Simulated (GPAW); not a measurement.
# linear Re chain, spacing 3.025 A: cost and accuracy of all numerical settings together

Aim: see how far moments and order energies of linear Re chain, spacing 3.025 A move with all numerical settings together, and what each rung costs.

Calculated with GPAW 26.7.0; PBE; plane waves with GPAW's PAW setups, scalar-relativistic.

### Step 1. Starting point

The cell holds 1 atom: 1 Re. Cell: a = 12.000 Å, b = 12.000 Å, c = 3.025 Å, α = 90.0°, β = 90.0°, γ = 90.0°. model lattice. Vacuum lies along a and b. The structure's axis is c.

### Step 2. Rung 1 (280 eV, mesh 1×1×4), start ferro +

Several settings change at once from rung to rung, from a quick look to a careful run; the headings and inputs name them.

The input, order1.py:

```python
import json
import numpy as np
from ase import Atoms
from ase.parallel import paropen, parprint
from gpaw import GPAW

atoms = Atoms(['Re'],
    cell=[[12.0, 0.0, 0.0],
         [0.0, 12.0, 0.0],
         [0.0, 0.0, 3.025]],
    scaled_positions=[[0.5, 0.5, 0.0]],
    pbc=True,
    magmoms=[1.0])
atoms.calc = GPAW(mode={'name': 'pw', 'ecut': 280},
    xc='PBE',
    kpts={'size': (1, 1, 4), 'gamma': True},
    occupations={'name': 'fermi-dirac', 'width': 0.2},
    convergence={'density': 1e-05, 'energy': 1e-05},
    maxiter=200,
    symmetry={'tolerance': 1e-4},
    txt='order1.txt')
e = atoms.get_potential_energy(force_consistent=True)
res = {'free_energy': e, 'energy_sigma0': atoms.get_potential_energy(), 'fermi_energy': atoms.calc.get_fermi_level()}
res['moments'] = atoms.get_magnetic_moments().tolist()
res['total'] = atoms.get_magnetic_moment()
parprint('site moments (muB):', np.round(res['moments'], 3))
parprint(f"total moment: {res['total']:.3f} muB")
parprint(f'free energy: {e:.6f} eV')
atoms.calc.write('order1.gpw')
with paropen('results.json', 'w') as f:
    json.dump(res, f)
```

Started as:

```bash
$ OMP_NUM_THREADS=1 python3 order1.py > order1.log
```

Numbers of over 12 decimals in the logs are rounded to 6 here.

The program printed:

```text
site moments (muB): [3.177]
total moment: 4.123 muB
free energy: -4.938367 eV

--- order1.txt ---
Input parameters:
  mode=PW(ecut=280),
  convergence={'density': 1e-05, 'energy': 1e-05},
  kpts=MonkhorstPack(size=(1, 1, 4), gamma=True),
  maxiter=200,
  occupations=Occupations(name='fermi-dirac', width=0.2),
  symmetry=Symmetry(tolerance=0.0001),
  xc=XC(name='PBE')

Diagonalizing LCAO Hamiltonian
Converting LCAO to pw mode
        .----------------------------.
       /|                            |
      / |                            |
     /  |                            |
    /   .----------------------------.
   /   /                            /
  /   /                            /
 *   /                            /
 |  /              Re            /
 | /                            /
 |/                            /
 *----------------------------*

Atoms  # Å, Bohr magnetons
|   | symbol |        x |        y |        z |    initial magnetic moments |
|---|--------|----------|----------|----------|-----------------------------|
| 0 |     Re | 6.000000 | 6.000000 | 0.000000 | ( 0.0000,  0.0000,  1.0000) |

Unit cell  # Å
| periodic |         x |         y |        z |   lengths |    angles |
|----------|-----------|-----------|----------|-----------|-----------|
|      yes | 12.000000 |  0.000000 | 0.000000 | 12.000000 | 90.000000 |
|      yes |  0.000000 | 12.000000 | 0.000000 | 12.000000 | 90.000000 |
|      yes |  0.000000 |  0.000000 | 3.025000 |  3.025000 | 90.000000 |

Number of symmetries: 16

BZ-sampling:
  Number of BZ points: 4
  Number of IBZ points: 3

  Monkhorst-Pack size: [1, 1, 4]
  Monkhorst-Pack shift: [0.0, 0.0, 0.125]

Plane wave coefficients: 4664
Cutoff: 280.0 eV

Spin-components: 2 (collinear spins)
Bands:           12
Projectors:      6
Spin-degeneracy: 1
Datatype:        complex128

Parallelization:
  kpt:    1
  domain: 1
  band:   1

Density:
  Valence electrons: 13.0
  Components: 2
  Grid points: [48 48 12]
  Charge: 0.0  # |e|

Potential:
  Grid points: [48 48 12]

[... setups left out ...]
Reference energy: -453687.555516  # eV

eigensolver:
  PPCG
  Converge bands: occupied
  niter=2

density mixing:
  MSR1-Mixer
  Pratt-step length: 0.05
  Maximum mixing coefficient: 0.75
  Old densities: 10
  SVD Regularization: 0.005
  Good broyden scale: 1.0
  Trust region scale: 1.0
  Backstep threshold: 4.0
  History deletion threshold: 6.0
  Fourier metric: weight=20.0, sigma=0.015

occupation numbers:
  Fermi-Dirac:
    width: 0.2000  # eV

poisson solver:
  ecut: 2240.0  # eV

xc functional:
  name: PBE with 2 nearest neighbor stencil

convergence criteria:
- Maximum integral of absolute [dens]ity change: 1e-05 electrons / valence electron
- Maximum [total energy] change in last 3 cyles: 1e-05 eV / valence electron
- Maximum integral of absolute [eigenst]ate change: 4e-08 eV^2 / valence electron
maximum number of iterations: 200

SCF iterations
|iter     |      energy | eigst |  dens |  magmom |
|---------|-------------|-------|-------|---------|
|iter:   1|       0s |   -3.748382 | -0.67 |       |  +1.0011|
|iter:   2|       0s |   -3.743905 | -2.24 | -0.89 |  +1.0420|
|iter:   3|       0s |   -4.460758 | -1.36 | -0.90 |  +2.2848|
|iter:   4|       1s |   -4.766378 | -1.21 | -0.94 |  +3.3513|
|iter:   5|       1s |   -4.805705 | -1.90 | -1.38 |  +3.8033|
|iter:   6|       1s |   -4.813802 | -2.54 | -1.65 |  +4.0522|
|iter:   7|       2s |   -4.812819 | -2.97 | -1.82 |  +3.9272|
|iter:   8|       2s |   -4.818974 | -3.89 | -1.99 |  +4.0327|
|iter:   9|       2s |   -4.823409 | -3.78 | -2.36 |  +4.1251|
|iter:  10|       3s |   -4.823524 | -4.68 | -2.92 |  +4.1261|
|iter:  11|       3s |   -4.823516c| -5.24 | -3.24 |  +4.1250|
|iter:  12|       3s |   -4.823408c| -6.00 | -3.79 |  +4.1226|
|iter:  13|       3s |   -4.823433c| -6.47 | -4.48 |  +4.1231|
|iter:  14|       4s |   -4.823434c| -7.08 | -4.95 |  +4.1232|
|iter:  15|       4s |   -4.823439c| -7.45c| -5.18c|  +4.1233|

Converged in 15 steps
Energy contributions relative to reference atoms: (reference = -453687.555516)

Energy contributions:
  Kinetic:          -1.446643
  Coulomb:           1.992400
  Zero:             -0.056578
  External:          0.000000
  Xc:               -5.197689
  Entropy:          -0.229856
  Spinorbit:         0.000000
  ----------------------------
  Free energy:      -4.938367
  Extrapolated:     -4.823439

dipole moment: (-0.000001, -0.000001, -10.271835)  # |e|*Ang

Total magnetic moment: (0.000000, 0.000000, 4.123262)

Local magnetic moments
|        x |        y |        z |
|----------|----------|----------|
| 0.000000 | 0.000000 | 3.176811 |  # Re   0

Fermi level: -3.463
Eigenvalues  # (at kpt = [0.000, 0.000, 0.000])
| band index |      eig [eV] | occ [0-1] |      eig [eV] | occ [0-1] |
|------------|---------------|-----------|---------------|-----------|
|          0 |       -46.376 |     1.000 |       -44.197 |     1.000 |
|          1 |       -46.376 |     1.000 |       -44.197 |     1.000 |
|          2 |       -45.776 |     1.000 |       -44.070 |     1.000 |
|          3 |        -7.642 |     1.000 |        -6.543 |     1.000 |
|          4 |        -5.690 |     1.000 |        -3.352 |     0.364 |
|          5 |        -5.449 |     1.000 |        -2.673 |     0.019 |
|          6 |        -5.448 |     1.000 |        -2.670 |     0.019 |
|          7 |        -3.566 |     0.626 |        -1.299 |     0.000 |
|          8 |        -3.566 |     0.626 |        -1.299 |     0.000 |
|          9 |        -1.933 |     0.000 |        -0.966 |     0.000 |
|         10 |        -1.933 |     0.000 |        -0.966 |     0.000 |
|         11 |         0.269 |     0.000 |         0.431 |     0.000 |

No gap
No difference between direct/indirect transitions
```

It took 7 s on 1 MPI rank of AMD EPYC 9R45, shared host; peak memory 0.2 GiB.

Read from the output:

| Item | Value |
| --- | --- |
| magnetization | 4.123 μB |
| final state | ferromagnetic |
| largest moment | 3.177 μB |

After 15 cycles the largest moment stands at 3.18 μB.

### Step 3. Rung 1 (280 eV, mesh 1×1×2), start antiferro q=(0,0,1/2) +-

The second start gives the energy difference between the two end states, the quantity that is followed up the ladder. Its q is in fractions of the reciprocal vectors of the first run's cell.

order2.py is the script of step 2 with these lines changed:

```diff
@@ -6,12 +6,13 @@
 
-atoms = Atoms(['Re'],
+atoms = Atoms(['Re', 'Re'],
     cell=[[12.0, 0.0, 0.0],
          [0.0, 12.0, 0.0],
-         [0.0, 0.0, 3.025]],
-    scaled_positions=[[0.5, 0.5, 0.0]],
+         [0.0, 0.0, 6.05]],
+    scaled_positions=[[0.5, 0.5, 0.0],
+         [0.5, 0.5, 0.5]],
     pbc=True,
-    magmoms=[1.0])
+    magmoms=[1.0, -1.0])
 atoms.calc = GPAW(mode={'name': 'pw', 'ecut': 280},
     xc='PBE',
-    kpts={'size': (1, 1, 4), 'gamma': True},
+    kpts={'size': (1, 1, 2), 'gamma': True},
     occupations={'name': 'fermi-dirac', 'width': 0.2},
@@ -20,3 +21,3 @@
     symmetry={'tolerance': 1e-4},
-    txt='order1.txt')
+    txt='order2.txt')
 e = atoms.get_potential_energy(force_consistent=True)
@@ -28,3 +29,3 @@
 parprint(f'free energy: {e:.6f} eV')
-atoms.calc.write('order1.gpw')
+atoms.calc.write('order2.gpw')
 with paropen('results.json', 'w') as f:
```

Started as:

```bash
$ OMP_NUM_THREADS=1 python3 order2.py > order2.log
```

The program printed:

```text
site moments (muB): [ 3.288 -3.288]
total moment: 0.000 muB
free energy: -10.462835 eV

--- order2.txt ---
Input parameters:
  mode=PW(ecut=280),
  convergence={'density': 1e-05, 'energy': 1e-05},
  kpts=MonkhorstPack(size=(1, 1, 2), gamma=True),
  maxiter=200,
  occupations=Occupations(name='fermi-dirac', width=0.2),
  symmetry=Symmetry(tolerance=0.0001),
  xc=XC(name='PBE')

Diagonalizing LCAO Hamiltonian
Converting LCAO to pw mode
        .----------------------------.
       /|                            |
      / |                            |
     /  |                            |
    /   |                            |
   /    |                            |
  /     |                            |
 *      .----------Re----------------.
 |     /                            /
 |    /                            /
 |   /                            /
 |  /              Re            /
 | /                            /
 |/                            /
 *----------------------------*

Atoms  # Å, Bohr magnetons
|   | symbol |        x |        y |        z |    initial magnetic moments |
|---|--------|----------|----------|----------|-----------------------------|
| 0 |     Re | 6.000000 | 6.000000 | 0.000000 | ( 0.0000,  0.0000,  1.0000) |
| 1 |     Re | 6.000000 | 6.000000 | 3.025000 | ( 0.0000,  0.0000, -1.0000) |

Number of symmetries: 16

BZ-sampling:
  Number of BZ points: 2
  Number of IBZ points: 2

  Monkhorst-Pack size: [1, 1, 2]
  Monkhorst-Pack shift: [0.0, 0.0, 0.25]

Plane wave coefficients: 9309
Cutoff: 280.0 eV

Spin-components: 2 (collinear spins)
Bands:           20
Projectors:      12
[...]
|iter:  12|       8s |  -10.243107c| -6.48 | -4.17 |  +0.0000|
|iter:  13|       9s |  -10.243097c| -7.03 | -4.29 |  -0.0000|
|iter:  14|      10s |  -10.243076c| -7.37 | -4.70 |  -0.0000|
|iter:  15|      10s |  -10.243076c| -7.54c| -5.22c|  +0.0000|

Converged in 15 steps
Energy contributions relative to reference atoms: (reference = -907375.111031)

Energy contributions:
  Kinetic:          -7.360606
  Coulomb:           7.720792
  Zero:             -0.109987
  External:          0.000000
  Xc:              -10.273515
  Entropy:          -0.439519
  Spinorbit:         0.000000
  ----------------------------
  Free energy:     -10.462835
  Extrapolated:    -10.243076

dipole moment: (-0.000002, -0.000002, -20.541081)  # |e|*Ang

Total magnetic moment: (0.000000, 0.000000, 0.000001)

Local magnetic moments
|        x |        y |         z |
|----------|----------|-----------|
| 0.000000 | 0.000000 |  3.288153 |  # Re   0
| 0.000000 | 0.000000 | -3.288153 |  # Re   1

Fermi level: -3.258
Eigenvalues  # (at kpt = [0.000, 0.000, 0.000])
| band index |      eig [eV] | occ [0-1] |      eig [eV] | occ [0-1] |
|------------|---------------|-----------|---------------|-----------|
|          0 |       -46.509 |     1.000 |       -46.509 |     1.000 |
|        ... |               |           |               |           |
|          4 |       -44.296 |     1.000 |       -44.296 |     1.000 |
|          5 |       -44.241 |     1.000 |       -44.241 |     1.000 |
|          6 |        -7.191 |     1.000 |        -7.191 |     1.000 |
|          7 |        -5.438 |     1.000 |        -5.438 |     1.000 |
[...]
|         16 |        -2.100 |     0.003 |        -2.100 |     0.003 |
|         17 |        -1.562 |     0.000 |        -1.562 |     0.000 |
|         18 |        -1.562 |     0.000 |        -1.562 |     0.000 |
|         19 |        -1.176 |     0.000 |        -1.176 |     0.000 |

No gap
No difference between direct/indirect transitions
```

Run time: 13 s. Hardware: 1 MPI rank; peak memory 0.29 GiB.

This step gave:

| Quantity | Value |
| --- | --- |
| magnetization | 0 μB |
| final state | antiferromagnetic |
| largest moment | 3.288 μB |

This start lies -293.1 meV a seeded atom from the first; its largest moment is 3.29 μB.

### Step 4. Rung 2 (380 eV, mesh 1×1×6), start ferro +

order1.py is the script of step 2 with these lines changed:

```diff
@@ -13,6 +13,6 @@
     magmoms=[1.0])
-atoms.calc = GPAW(mode={'name': 'pw', 'ecut': 280},
+atoms.calc = GPAW(mode={'name': 'pw', 'ecut': 380},
     xc='PBE',
-    kpts={'size': (1, 1, 4), 'gamma': True},
-    occupations={'name': 'fermi-dirac', 'width': 0.2},
+    kpts={'size': (1, 1, 6), 'gamma': True},
+    occupations={'name': 'fermi-dirac', 'width': 0.15},
     convergence={'density': 1e-05, 'energy': 1e-05},
```

Started as:

```bash
$ OMP_NUM_THREADS=1 python3 order1.py > order1.log
```

The program printed:

```text
site moments (muB): [3.348]
total moment: 4.463 muB
free energy: -4.873916 eV

--- order1.txt ---
Input parameters:
  mode=PW(ecut=380),
  convergence={'density': 1e-05, 'energy': 1e-05},
  kpts=MonkhorstPack(size=(1, 1, 6), gamma=True),
  maxiter=200,
  occupations=Occupations(name='fermi-dirac', width=0.15),
  symmetry=Symmetry(tolerance=0.0001),
  xc=XC(name='PBE')

Diagonalizing LCAO Hamiltonian
[...]
|          3 |        -7.756 |     1.000 |        -6.293 |     1.000 |
|          4 |        -5.689 |     1.000 |        -3.191 |     0.215 |
[...]
|          8 |        -3.516 |     0.704 |        -1.150 |     0.000 |
|          9 |        -1.960 |     0.000 |        -0.856 |     0.000 |
|         10 |        -1.960 |     0.000 |        -0.856 |     0.000 |
|         11 |         0.251 |     0.000 |         0.481 |     0.000 |

No gap
No difference between direct/indirect transitions


[key lines of the parts left out:]
Free energy:      -4.873916
Converged in 16 steps
dipole moment: (-0.000001, -0.000001, -10.242824)  # |e|*Ang
Fermi level: -3.386
```

Run time: 10 s. Hardware: 1 MPI rank; peak memory 0.25 GiB.

This step gave:

| Quantity | Value |
| --- | --- |
| magnetization | 4.463 μB |
| final state | ferromagnetic |
| largest moment | 3.348 μB |

The largest moment moves by +0.17 μB from rung 1, at 1.5 times its CPU time.

### Step 5. Rung 2 (380 eV, mesh 1×1×3), start antiferro q=(0,0,1/2) +-

order2.py is the script of step 3 with these lines changed:

```diff
@@ -14,6 +14,6 @@
     magmoms=[1.0, -1.0])
-atoms.calc = GPAW(mode={'name': 'pw', 'ecut': 280},
+atoms.calc = GPAW(mode={'name': 'pw', 'ecut': 380},
     xc='PBE',
-    kpts={'size': (1, 1, 2), 'gamma': True},
-    occupations={'name': 'fermi-dirac', 'width': 0.2},
+    kpts={'size': (1, 1, 3), 'gamma': True},
+    occupations={'name': 'fermi-dirac', 'width': 0.15},
     convergence={'density': 1e-05, 'energy': 1e-05},
```

Started as:

```bash
$ OMP_NUM_THREADS=1 python3 order2.py > order2.log
```

The program printed:

```text
site moments (muB): [ 3.432 -3.432]
total moment: -0.000 muB
free energy: -10.254022 eV

--- order2.txt ---
Input parameters:
  mode=PW(ecut=380),
  convergence={'density': 1e-05, 'energy': 1e-05},
  kpts=MonkhorstPack(size=(1, 1, 3), gamma=True),
  maxiter=200,
  occupations=Occupations(name='fermi-dirac', width=0.15),
  symmetry=Symmetry(tolerance=0.0001),
  xc=XC(name='PBE')

Diagonalizing LCAO Hamiltonian
[...]
|          6 |        -7.349 |     1.000 |        -7.349 |     1.000 |
|          7 |        -5.612 |     1.000 |        -5.612 |     1.000 |
[...]
|         16 |        -2.270 |     0.001 |        -2.270 |     0.001 |
|         17 |        -1.611 |     0.000 |        -1.611 |     0.000 |
|         18 |        -1.611 |     0.000 |        -1.611 |     0.000 |
|         19 |        -1.289 |     0.000 |        -1.289 |     0.000 |

No gap
No difference between direct/indirect transitions


[key lines of the parts left out:]
Free energy:     -10.254022
Converged in 16 steps
dipole moment: (-0.000002, -0.000002, -20.613922)  # |e|*Ang
Fermi level: -3.296
```

Elapsed: 19 s, on 1 MPI rank; peak memory 0.37 GiB.

This step gave:

* magnetization: 0 μB
* final state: antiferromagnetic
* largest moment: 3.432 μB

This start lies -253.1 meV a seeded atom from the first, a change of +40.0 meV since rung 1; its largest moment is 3.43 μB.

### Step 6. Rung 3 (500 eV, mesh 1×1×8), start ferro +

order1.py is the script of step 4 with these lines changed:

```diff
@@ -13,6 +13,6 @@
     magmoms=[1.0])
-atoms.calc = GPAW(mode={'name': 'pw', 'ecut': 380},
+atoms.calc = GPAW(mode={'name': 'pw', 'ecut': 500},
     xc='PBE',
-    kpts={'size': (1, 1, 6), 'gamma': True},
-    occupations={'name': 'fermi-dirac', 'width': 0.15},
+    kpts={'size': (1, 1, 8), 'gamma': True},
+    occupations={'name': 'fermi-dirac', 'width': 0.1},
     convergence={'density': 1e-05, 'energy': 1e-05},
```

Started as:

```bash
$ OMP_NUM_THREADS=1 python3 order1.py > order1.log
```

The program printed:

```text
site moments (muB): [3.213]
total moment: 4.259 muB
free energy: -4.896300 eV

--- order1.txt ---
Input parameters:
  mode=PW(ecut=500),
  convergence={'density': 1e-05, 'energy': 1e-05},
  kpts=MonkhorstPack(size=(1, 1, 8), gamma=True),
  maxiter=200,
  occupations=Occupations(name='fermi-dirac', width=0.1),
  symmetry=Symmetry(tolerance=0.0001),
  xc=XC(name='PBE')

Diagonalizing LCAO Hamiltonian
[...]
|          3 |        -7.641 |     1.000 |        -6.455 |     1.000 |
|          4 |        -5.644 |     1.000 |        -3.224 |     0.180 |
[...]
|          8 |        -3.442 |     0.661 |        -1.198 |     0.000 |
|          9 |        -1.936 |     0.000 |        -0.873 |     0.000 |
|         10 |        -1.936 |     0.000 |        -0.873 |     0.000 |
|         11 |         0.243 |     0.000 |         0.507 |     0.000 |

No gap
No difference between direct/indirect transitions


[key lines of the parts left out:]
Free energy:      -4.896300
Converged in 15 steps
dipole moment: (-0.000001, -0.000001, -10.244880)  # |e|*Ang
Fermi level: -3.376
```

Run time: 16 s. Hardware: 1 MPI rank; peak memory 0.33 GiB.

Read from the output:

```
magnetization  : 4.259 μB
final state    : ferromagnetic
largest moment : 3.213 μB
```

The largest moment moves by -0.14 μB from rung 2, at 1.6 times its CPU time.

### Step 7. Rung 3 (500 eV, mesh 1×1×4), start antiferro q=(0,0,1/2) +-

order2.py is the script of step 5 with these lines changed:

```diff
@@ -14,6 +14,6 @@
     magmoms=[1.0, -1.0])
-atoms.calc = GPAW(mode={'name': 'pw', 'ecut': 380},
+atoms.calc = GPAW(mode={'name': 'pw', 'ecut': 500},
     xc='PBE',
-    kpts={'size': (1, 1, 3), 'gamma': True},
-    occupations={'name': 'fermi-dirac', 'width': 0.15},
+    kpts={'size': (1, 1, 4), 'gamma': True},
+    occupations={'name': 'fermi-dirac', 'width': 0.1},
     convergence={'density': 1e-05, 'energy': 1e-05},
```

Started as:

```bash
$ OMP_NUM_THREADS=1 python3 order2.py > order2.log
```

The program printed:

```text
site moments (muB): [ 3.339 -3.339]
total moment: -0.000 muB
free energy: -10.186180 eV

--- order2.txt ---
Input parameters:
  mode=PW(ecut=500),
  convergence={'density': 1e-05, 'energy': 1e-05},
  kpts=MonkhorstPack(size=(1, 1, 4), gamma=True),
  maxiter=200,
  occupations=Occupations(name='fermi-dirac', width=0.1),
  symmetry=Symmetry(tolerance=0.0001),
  xc=XC(name='PBE')

Diagonalizing LCAO Hamiltonian
[...]
|          6 |        -7.423 |     1.000 |        -7.423 |     1.000 |
|          7 |        -5.615 |     1.000 |        -5.615 |     1.000 |
[...]
|         16 |        -2.349 |     0.000 |        -2.349 |     0.000 |
|         17 |        -1.626 |     0.000 |        -1.626 |     0.000 |
|         18 |        -1.626 |     0.000 |        -1.626 |     0.000 |
|         19 |        -1.348 |     0.000 |        -1.348 |     0.000 |

No gap
No difference between direct/indirect transitions


[key lines of the parts left out:]
Free energy:     -10.186180
Converged in 15 steps
dipole moment: (-0.000002, -0.000002, -20.611096)  # |e|*Ang
Fermi level: -3.309
```

It took 34 s on 1 MPI rank; peak memory 0.53 GiB.

This step gave:

```
magnetization  : 0 μB
final state    : antiferromagnetic
largest moment : 3.339 μB
```

This start lies -196.8 meV a seeded atom from the first, a change of +56.3 meV since rung 2; its largest moment is 3.34 μB.

(Continued in part 2 of 2.)

[Logs and program files are shortened in this print: banners, set-up blocks, solver, clock and traceback lines can be left out without a mark of their own.]

[Logs are printed without paths, hosts, clocks, repeated set-up lines and the standing remarks that a program may print on its own settings, such as how far it seeks lower states.]

[Hosts, paths, dates, database ids (printed as entryN), source tags and the programs' standing remarks are cut or masked in the printed files.]

[Where a cell is said to come from a database of computed structures, the database is the Materials Project.]
